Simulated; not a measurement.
## Simulated STM of Al(100)-(3x1)-Cu, hollow site

What would an STM show on Al(100)-(3x1)-Cu, hollow site at several biases?

Calculated with an electronic-structure code; plane-wave DFT, r2SCAN, built-in PAW, in the first sound run; inputs show where later runs differ.

## (1) The structure

The cell holds 13 atoms: 12 Al and 1 Cu. Cell: a = 8.591 Å, b = 2.864 Å, c = 24.674 Å, α = 90.0°, β = 90.0°, γ = 90.0°. Vacuum lies along c.

## (2) Relaxation

The structure is relaxed first, because levels and dipoles at a surface follow the positions of the outer atoms.

File input.yaml:

```yaml
crystal:
  lattice:
    - [8.5913473914, 0.0, 0.0]
    - [0.0, 2.8637824638, 0.0]
    - [0.0, 0.0, 24.6738467719]
  atoms:
    - { symbol: Al, position: [0.16666667, 0.5, 0.3444943173] }
    - { symbol: Al, position: [0.5, 0.5, 0.3444943173] }
    - { symbol: Al, position: [0.83333333, 0.5, 0.3444943173] }
    - { symbol: Al, position: [0.0, 0.0, 0.4265650224] }
    - { symbol: Al, position: [0.33333333, 0.0, 0.4265650224] }
    - { symbol: Al, position: [0.66666667, 0.0, 0.4265650224] }
    - { symbol: Al, position: [0.16666667, 0.5, 0.5086357274] }
    - { symbol: Al, position: [0.5, 0.5, 0.5086357274] }
    - { symbol: Al, position: [0.83333333, 0.5, 0.5086357274] }
    - { symbol: Al, position: [0.0, 0.0, 0.5907064324] }
    - { symbol: Al, position: [0.33333333, 0.0, 0.5907064324] }
    - { symbol: Al, position: [0.66666667, 0.0, 0.5907064324] }
    - { symbol: Cu, position: [0.1666666667, 0.5, 0.6555056827] }
kpoints:
  mp_grid: { grid: [4, 10, 1] }
hamiltonian:
  xc: r2scan
scf:
  occupations: { method: fermi_dirac, width: 0.1 }
  convergence: { dr2_threshold: 1.0e-08 }
efield:
  axis: 3
  dipole_correction: true
  ramp_position: 0.97
  ramp_width: 0.06
relax:
  f_tol: 0.015
  max_steps: 90
  constraints: [{ sites: [0, 1, 2, 3, 4, 5] }]
output:
  write_potential: true
  write_density: true
  volumetric_format: npy
```

On the command line:

```bash
dft run input.yaml --threads 4 --pin off --max-ram 6144MiB --backend cpu --events-out ev --progress --plain --runs-dir out
```

Numbers of over 12 decimals in the logs are rounded to 6 here.

What it wrote:

```text
Engine: dft, aarch64-unknown-linux-gnu
Pseudopotentials: kind: paw
Pseudopotential: Al, paw, valence charge 3, recommended cutoff 500 eV (meta_gga), Al.paw
Pseudopotential: Cu, paw, valence charge 19, recommended cutoff 500 eV (meta_gga), Cu.paw
Functional definition: r2SCAN
  parameter k0 = 0.174
  parameter k1 = 0.065
  parameter a1 = 4.9479
  exchange = r2scan_x(k0 = k0, k1 = k1, a1 = a1)
  correlation = r2scan_c
Crystal: 13 atoms, lattice volume = 607.069 Å³
Basis set: ecut = 500 eV, 15389 PW (Γ), exchange–correlation on 256×96×720 points (64 copies of the dense FFT grid, shifted against one another)
Bands: 41, of which v1, the nominal top of the filled ones, is band 28 counted from 1 (27 counted from 0)
Symmetry: 4 space group operations
Space group: Pmm2 (ITA 25), of the structure as read, at distance tolerance 8.5e-5 Å
k-points: 18 of 40
Non-local potential: Al, projectors of the file, l = 0: 2, l = 1: 2, l = 2: 1
Non-local potential: Cu, projectors of the file, l = 0: 3, l = 1: 2, l = 2: 3, l = 3: 1
PAW form: soft (Blöchl's): semilocal exchange-correlation on the pseudo side does not see the compensation charge
PAW frozen core: Al, regenerated for the run's functional (the file was generated under x = pbe(κ = 0.804, μ = 0.219515), c = pbe(β = 0.066725))
PAW frozen core: Cu, regenerated for the run's functional (the file was generated under x = pbe(κ = 0.804, μ = 0.219515), c = pbe(β = 0.066725))
PAW one-centre angular grid: Al, 302 points (default); XC on 160 Gauss nodes
PAW one-centre angular grid: Cu, 590 points (default); XC on 160 Gauss nodes
Initial density: superposition of atomic densities (neutral atoms: chi_scale 0, normalization atom), corrected by the library's trained network
Initial wavefunctions: pseudopotential atomic-orbital guess
Functional: x = r2scan, c = r2scan; τ floored in thin density (d = 2e-4 eV/Å³)
SCF iter   1: F=—  HF=-13112.468962 eV  |F-HF|=—  |Δ(HF+E_count)|=         —  Δρ=6.78e-3  dr2=5.20e-1  dr2_τ=4.37e-2  ethr=1.77e-3  p=-0.040 e·Å  D=-1.19e-2 V/Å  ΔV_dip=0.29 eV  dr2_dipole=1.89e-1  V_vac-E_F(+/−)=4.38/4.08 eV  ⟨swp⟩=14.1  Hψ=4794  notcnv=0  defer=3
efield: sawtooth ramp at fractional position 0.9700 (set: `efield.ramp_position`, or a place that a band, a saddle search or an elastic batch's reference lends), width 0.0600; the density the first Hamiltonian is built on has a dipole p = -0.040 e·Å; the dipole correction subtracts the counter field D = -1.19e-2 V/Å, which shifts the + side's vacuum level by +0.29 eV against the − side's; the planar-averaged density in the ramp window peaks in size at 1.7e-5 e/Å³
preconditioner: auto → LDOS  [metal: Δε(μ)=0.038 eV  Ē_g=6.509 eV  σ=0.100 eV  W_gap=0.09  n_scr=58 (ndim 8)  ℏωp=10.3 eV  f_vac=0.541  D(μ)=5.15/eV (n_scr^D=22)  β→1.0]
SCF iter   2: F=—  HF=-13112.709242 eV  |F-HF|=—  |Δ(HF+E_count)|=   2.40e-1  Δρ=1.77e-2  dr2=1.14e0  dr2_τ=4.72e-3  ethr=9.46e-4  p=0.077 e·Å  D=2.31e-2 V/Å  ΔV_dip=-0.57 eV  dr2_dipole=7.53e-4  V_vac-E_F(+/−)=3.78/4.34 eV  ⟨swp⟩=4.6  Hψ=1782  notcnv=0  defer=22
SCF iter   3: F=—  HF=-13112.529097 eV  |F-HF|=—  |Δ(HF+E_count)|=   1.80e-1  Δρ=6.37e-3  dr2=1.46e-1  dr2_τ=4.04e-3  ethr=9.46e-4  p=0.051 e·Å  D=1.53e-2 V/Å  ΔV_dip=-0.38 eV  dr2_dipole=2.45e-4  V_vac-E_F(+/−)=3.94/4.32 eV  ⟨swp⟩=2.3  Hψ=1302  notcnv=0  defer=20
SCF iter   4: F=—  HF=-13112.506081 eV  |F-HF|=—  |Δ(HF+E_count)|=   2.30e-2  Δρ=6.97e-4  dr2=2.15e-3  dr2_τ=1.46e-5  ethr=2.65e-4  p=0.052 e·Å  D=1.54e-2 V/Å  ΔV_dip=-0.38 eV  dr2_dipole=9.76e-5  V_vac-E_F(+/−)=3.96/4.34 eV  ⟨swp⟩=2.1  Hψ=1231  notcnv=0  defer=20
SCF iter   5: F=—  HF=-13112.506083 eV  |F-HF|=—  |Δ(HF+E_count)|=   2.60e-6  Δρ=3.05e-4  dr2=6.28e-4  dr2_τ=3.11e-6  ethr=3.91e-6  p=0.049 e·Å  D=1.46e-2 V/Å  ΔV_dip=-0.36 eV  dr2_dipole=9.05e-5  V_vac-E_F(+/−)=3.98/4.34 eV  ⟨swp⟩=2.2  Hψ=1309  notcnv=0  defer=20
SCF iter   6: F=—  HF=-13112.506056 eV  |F-HF|=—  |Δ(HF+E_count)|=   2.73e-5  Δρ=1.00e-4  dr2=6.90e-5  dr2_τ=1.67e-7  ethr=1.14e-6  p=0.051 e·Å  D=1.51e-2 V/Å  ΔV_dip=-0.37 eV  dr2_dipole=3.93e-6  V_vac-E_F(+/−)=3.97/4.34 eV  ⟨swp⟩=2.3  Hψ=1044  notcnv=0  defer=20
SCF iter   7: F=—  HF=-13112.506058 eV  |F-HF|=—  |Δ(HF+E_count)|=   2.07e-6  Δρ=5.22e-5  dr2=1.21e-5  dr2_τ=4.05e-8  ethr=1.25e-7  p=0.051 e·Å  D=1.52e-2 V/Å  ΔV_dip=-0.37 eV  dr2_dipole=5.90e-9  V_vac-E_F(+/−)=3.97/4.34 eV  ⟨swp⟩=1.9  Hψ=914  notcnv=0  defer=20
SCF iter   8: F=—  HF=-13112.506056 eV  |F-HF|=—  |Δ(HF+E_count)|=   2.33e-6  Δρ=1.01e-5  dr2=5.75e-7  dr2_τ=2.32e-9  ethr=2.19e-8  p=0.051 e·Å  D=1.52e-2 V/Å  ΔV_dip=-0.37 eV  dr2_dipole=3.63e-8  V_vac-E_F(+/−)=3.97/4.34 eV  ⟨swp⟩=2.1  Hψ=948  notcnv=0  defer=20
SCF iter   9: F=—  HF=-13112.506082 eV  |F-HF|=—  |Δ(HF+E_count)|=   2.61e-5  Δρ=1.21e-6  dr2=7.61e-9  dr2_τ=1.51e-10  ethr=1.82e-11  p=0.051 e·Å  D=1.51e-2 V/Å  ΔV_dip=-0.37 eV  dr2_dipole=5.62e-11  V_vac-E_F(+/−)=3.97/4.34 eV  ⟨swp⟩=9.4  Hψ=5963  notcnv=0
SCF iter  10: F=-13112.506082 eV  HF=-13112.506082 eV  |F-HF|=2.05e-9  |Δ(HF+E_count)|=   1.26e-8  Δρ=5.08e-7  dr2=2.39e-9  dr2_τ=2.15e-11  ethr=1.38e-11  p=0.051 e·Å  D=1.51e-2 V/Å  ΔV_dip=-0.37 eV  dr2_dipole=4.54e-10  V_vac-E_F(+/−)=3.97/4.34 eV  ⟨swp⟩=7.3  Hψ=4793  notcnv=0
SCF 1 converged in 10 iterations: F = -13112.506082 eV  dr2 = 2.39e-9
  greatest PAW one-centre occupation: 1.000 electrons in one spin orbital (limit 2), on the Cu atom at site 12 (counted from 0), in its partial waves of l = 0
relax step   1: F+E_penalty+E_count = -13112.50608166 eV  Δ(F+E_penalty+E_count) = +0.000e0 eV  max|allowed force component| = 1.033e0 eV/Å  Δτ_max = 0.0000 Å  (10 SCF iters, accepted)
Initial density: handed on by an earlier stage of this run
Initial wavefunctions: those handed on with the density
iter 1 solved again at ethr=1.09e-3 eV; its pass at ethr=3.10e-3 eV (dr2=5.99e-1 eV) is discarded
SCF iter   1: F=—  HF=-13112.124257 eV  |F-HF|=—  |Δ(HF+E_count)|=         —  Δρ=9.77e-3  dr2=6.05e-1  dr2_τ=2.43e0  ethr=1.09e-3  p=0.051 e·Å  D=1.51e-2 V/Å  ΔV_dip=-0.37 eV  dr2_dipole=3.47e-2  V_vac-E_F(+/−)=3.97/4.34 eV  ⟨swp⟩=1.1  Hψ=3404  notcnv=0  defer=16
efield: sawtooth ramp at fractional position 0.9700 (set: `efield.ramp_position`, or a place that a band, a saddle search or an elastic batch's reference lends), width 0.0600; the density the first Hamiltonian is built on has a dipole p = 0.051 e·Å; the dipole correction subtracts the counter field D = 1.51e-2 V/Å, which shifts the + side's vacuum level by -0.37 eV against the − side's; the planar-averaged density in the ramp window peaks in size at 3.1e-7 e/Å³
[...]
SCF iter   5: F=—  HF=-13112.758063 eV  |F-HF|=—  |Δ(HF+E_count)|=   1.30e-5  Δρ=1.06e-4  dr2=1.80e-4  dr2_τ=4.39e-7  ethr=8.56e-7  p=0.011 e·Å  D=3.36e-3 V/Å  ΔV_dip=-0.08 eV  dr2_dipole=5.24e-5  V_vac-E_F(+/−)=4.31/4.39 eV  ⟨swp⟩=2.2  Hψ=1045  notcnv=0  defer=27
SCF iter   6: F=—  HF=-13112.758043 eV  |F-HF|=—  |Δ(HF+E_count)|=   2.05e-5  Δρ=2.63e-5  dr2=7.10e-6  dr2_τ=2.99e-8  ethr=3.28e-7  p=0.010 e·Å  D=3.08e-3 V/Å  ΔV_dip=-0.08 eV  dr2_dipole=1.21e-6  V_vac-E_F(+/−)=4.32/4.39 eV  ⟨swp⟩=1.5  Hψ=806  notcnv=0  defer=27
SCF iter   7: F=—  HF=-13112.758083 eV  |F-HF|=—  |Δ(HF+E_count)|=   3.98e-5  Δρ=3.49e-6  dr2=1.74e-7  dr2_τ=4.73e-9  ethr=1.29e-8  p=0.010 e·Å  D=3.06e-3 V/Å  ΔV_dip=-0.08 eV  dr2_dipole=1.18e-9  V_vac-E_F(+/−)=4.32/4.39 eV  ⟨swp⟩=2.1  Hψ=1144  notcnv=0  defer=27
SCF iter   8: F=—  HF=-13112.758083 eV  |F-HF|=—  |Δ(HF+E_count)|=   2.54e-7  Δρ=9.25e-7  dr2=1.01e-8  dr2_τ=1.96e-10  ethr=1.82e-11  p=0.010 e·Å  D=3.07e-3 V/Å  ΔV_dip=-0.08 eV  dr2_dipole=7.36e-11  V_vac-E_F(+/−)=4.32/4.39 eV  ⟨swp⟩=8.3  Hψ=5622  notcnv=0
SCF iter   9: F=-13112.758083 eV  HF=-13112.758083 eV  |F-HF|=2.18e-11  |Δ(HF+E_count)|=   2.89e-9  Δρ=3.94e-7  dr2=8.55e-10  dr2_τ=4.67e-12  ethr=1.82e-11  p=0.010 e·Å  D=3.07e-3 V/Å  ΔV_dip=-0.08 eV  dr2_dipole=6.29e-11  V_vac-E_F(+/−)=4.32/4.39 eV  ⟨swp⟩=9.1  Hψ=4507  notcnv=0
SCF 5 converged in 9 iterations: F = -13112.758083 eV  dr2 = 8.55e-10
relax step   5: F+E_penalty+E_count = -13112.75808292 eV  Δ(F+E_penalty+E_count) = -2.608e-3 eV  max|allowed force component| = 1.243e-2 eV/Å  Δτ_max = 0.0510 Å  (9 SCF iters, accepted)
NSCF: frozen V_eff on 18 k-points
the band table was solved once a step of the walk had ended and its energy, with any forces and stress, was formed, with the checks that follow a solve (4949 applications of the Hamiltonian). They found nothing against the state; the energy, forces and stress were not computed again (output.eigenvalues in the input reference)
iter 1 solved again at ethr=1.53e-12 eV; its pass at ethr=3.10e-3 eV (dr2=8.43e-10 eV) is discarded
SCF iter   1: F=—  HF=-13112.758083 eV  |F-HF|=—  |Δ(HF+E_count)|=         —  Δρ=3.94e-7  dr2=8.55e-10  dr2_τ=4.67e-12  ethr=1.53e-12  p=0.010 e·Å  D=3.07e-3 V/Å  ΔV_dip=-0.08 eV  dr2_dipole=6.29e-11  V_vac-E_F(+/−)=4.32/4.39 eV  ⟨swp⟩=2.7  Hψ=3427  notcnv=0
efield: sawtooth ramp at fractional position 0.9700 (kept from the solve that this one continues, or follows in the run), width 0.0600; the density the first Hamiltonian is built on has a dipole p = 0.010 e·Å; the dipole correction subtracts the counter field D = 3.07e-3 V/Å, which shifts the + side's vacuum level by -0.08 eV against the − side's; the planar-averaged density in the ramp window peaks in size at 8.8e-7 e/Å³
preconditioner: auto → LDOS  [metal: Δε(μ)=0.074 eV  Ē_g=6.632 eV  σ=0.100 eV  W_gap=0.18  n_scr=58 (ndim 8)  ℏωp=10.3 eV  f_vac=0.549  D(μ)=4.96/eV (n_scr^D=22)  β→1.0]
SCF iter   2: F=-13112.758083 eV  HF=-13112.758083 eV  |F-HF|=2.57e-9  |Δ(HF+E_count)|=  7.60e-10  Δρ=8.10e-7  dr2=2.40e-9  dr2_τ=1.18e-11  ethr=1.53e-12  p=0.010 e·Å  D=3.07e-3 V/Å  ΔV_dip=-0.08 eV  dr2_dipole=2.46e-13  V_vac-E_F(+/−)=4.32/4.39 eV  ⟨swp⟩=8.9  Hψ=4200  notcnv=0
SCF 6 converged in 2 iterations: F = -13112.758083 eV  dr2 = 2.40e-9
NSCF: frozen V_eff on 18 k-points
the band table was solved once a step of the walk had ended and its energy, with any forces and stress, was formed, with the checks that follow a solve (4110 applications of the Hamiltonian). They found nothing against the state; the energy, forces and stress were not computed again (output.eigenvalues in the input reference)
WARN: The output density's exchange-correlation potential varies sharply where the density is thin. Do not read a vacuum level from v_tot or v_xc, or from such a field of the output density. On a cell that repeats whose density bears no net charge and no dipole along the vacuum's axis use v_es (v_loc + v_h of the components); under efield.dipole_correction with no amplitude use v_es + v_field, which holds any externa [...]
SCF converged after 2 iterations
Free energy (F): -13112.758083 eV
Harris-Foulkes:  -13112.758083 eV  (|F-HF|=2.57e-9)
Internal energy: -13112.592372 eV  (E = F + TS)
E sigma→0 (E₀):  -13112.675228 eV
Entropy (-TS):   -0.165711 eV (-12.747 meV/atom)
Fermi energy:    0.111129 eV
Dipole field:    D = 0.003073 V/Å  (p = 0.010310 e·Å, saw-weighted, corrected)
Work function:   Φ+ = 4.3171 eV   Φ− = 4.3929 eV
Levels:          The Fermi level and band energies are counted from a zero that moves with the ramp; work functions are not
--- Per-component energies (eV) ---
  E_band       = -860.924178
  E_kinetic    = 564.296018
  E_local      = -25610.736402  (includes V_loc(G=0)·N_el)
  E_nonlocal   = 513.153428
  E_hartree    = 12334.703361
  E_xc         = -515.683059
  E_vxc        = -487.063774  (∫ρ·V_xc dr)
  E_paw        = -7356.014461  (= ΣΔE_a)
  E_vpaw       = -533.808413  (= ΣTr[D̂ρ^β])
  E_aug_tail   = 0.000136  (compensation charges beyond the density's cutoff)
  E_vtau       = 23.938671  (kinetic-family band-sum trace: ∫τ·v_τ [+ j·A + Jᵃ·Aᵃ] dr)
  E_efield     = 0.000016  (sawtooth field / dipole correction)
  E_vefield    = -0.104828  (∫n·V_field dr)
  E_ewald      = 6958.710994
  E_core_change = -1.022404  (= ΣΔE_core)
  E_smearing   = -0.165711  (= −TS)
  E_closure    = 0.000000  (closes the sum)
  Σ components = -13112.758083   (vs F -13112.758083, Δ=0.00e0)
--- Forces (eV/Å), atoms counted from 1 ---
  atom   1  Al     0.00000000     0.00000000     0.02820435
  atom   2  Al     0.07867357     0.00000000     0.03107389
  atom   3  Al    -0.07867357     0.00000000     0.03107389
  atom   4  Al     0.04588015     0.00000000     0.05622050
  atom   5  Al    -0.04588015     0.00000000     0.05622050
  atom   6  Al     0.00000000     0.00000000    -0.17810674
  atom   7  Al     0.00000000     0.00000000    -0.00793444
  atom   8  Al     0.00274556     0.00000000    -0.00889276
  atom   9  Al    -0.00274556     0.00000000    -0.00889276
  atom  10  Al     0.01242374     0.00000000     0.00745228
  atom  11  Al    -0.01242374     0.00000000     0.00745228
  atom  12  Al     0.00000000     0.00000000    -0.00273863
  atom  13  Cu     0.00000000     0.00000000    -0.01110940
  max |Σ_I F_I| component: 2.30e-5 eV/Å
--- Band table (eV; the first three rows and the last of 18) ---
  k-point 0: bands = [... 24 lower, -1.6318, -1.3392, -0.3672, -0.3515, 0.4923, 0.8044, 1.1598, 2.8683, ... 9 higher]
  k-point 1: bands = [... 24 lower, -1.4565, -1.1738, -0.1930, -0.1641, 0.6623, 0.9752, 1.3366, 3.0130, ... 9 higher]
  k-point 2: bands = [... 24 lower, -0.9636, -0.6941, 0.3159, 0.3835, 0.5211, 1.1453, 1.4582, 1.8561, ... 9 higher]
  k-point 17: bands = [... 24 lower, -1.1736, -1.0862, -1.0144, -0.0717, 0.0215, 0.4631, 0.4743, 0.5117, ... 9 higher]
--- Relaxed structure (5 steps of the walk, 5 accepted, 0 SCFs on fresh bases) ---
  F+E_penalty+E_count = -13112.75808292 eV   max|allowed force component| = 1.243e-2 eV/Å
  atoms:
    - { symbol: Al, position: [0.166667, 0.5, 0.3444943173] }
    - { symbol: Al, position: [0.500000, 0.5, 0.3444943173] }
    - { symbol: Al, position: [0.833333, 0.5, 0.3444943173] }
    - { symbol: Al, position: [1.6666666615193182e-9, 0.0, 0.426565] }
    - { symbol: Al, position: [0.333333, 0.0, 0.426565] }
    - { symbol: Al, position: [0.666667, 0.0, 0.426565] }
    - { symbol: Al, position: [0.166667, 0.5, 0.512075] }
    - { symbol: Al, position: [0.501285, 0.5, 0.506792] }
    - { symbol: Al, position: [0.832048, 0.5, 0.506792] }
    - { symbol: Al, position: [-0.024395, 0.0, 0.591605] }
    - { symbol: Al, position: [0.357729, 0.0, 0.591605] }
    - { symbol: Al, position: [0.666667, 0.0, 0.587949] }
    - { symbol: Cu, position: [0.166667, 0.5, 0.634366] }
```

Wall time 4.8 min (4 threads of Arm Neoverse N1, shared host); peak memory 2.3 GiB.

Step by step:

| step | energy less that of the first step (eV) | largest force component (eV/Å) |
| --- | --- | --- |
| 1 | 0.0000 | 1.0332 |
| 2 | -0.1553 | 0.6509 |
| 3 | -0.2359 | 0.1434 |
| 4 | -0.2494 | 0.0402 |
| 5 | -0.2520 | 0.0124 |

The run keeps the 4 symmetry operations that it works with, so distortions that break them were not tested.

The atoms that moved most (Å):

| atom | dx | dy | dz | length |
| --- | --- | --- | --- | --- |
| Cu13 | 0.000 | 0.000 | -0.522 | 0.522 |
| Al11 | 0.210 | 0.000 | 0.022 | 0.211 |
| Al10 | -0.210 | 0.000 | 0.022 | 0.211 |
| Al7 | 0.000 | 0.000 | 0.085 | 0.085 |
| Al12 | 0.000 | 0.000 | -0.068 | 0.068 |
| Al8 | 0.011 | 0.000 | -0.045 | 0.047 |
| Al9 | -0.011 | 0.000 | -0.045 | 0.047 |

This step gave:

| Quantity | Value |
| --- | --- |
| energy at zero smearing | -13112.6752 eV |
| work function, upper face | 4.317 eV |
| work function, lower face | 4.393 eV |
| dipole along the normal | 0.01031 e·Å |
| step between the vacuum levels | -0.07582 eV |

The relaxation took 5 steps and lowered the energy by 0.25 eV; the largest force on the free atoms ends at 0.012 eV/Å.

The work function of the upper face is 4.32 eV.

(Part 1 of 3 ends here.)

[Logs are printed without paths, hosts, clocks, repeated set-up lines and the standing remarks that a program may print on its own settings, such as how far it seeks lower states.]

[Hosts, paths, dates, database ids (printed as entryN), source tags and the programs' standing remarks are cut or masked in the printed files.]
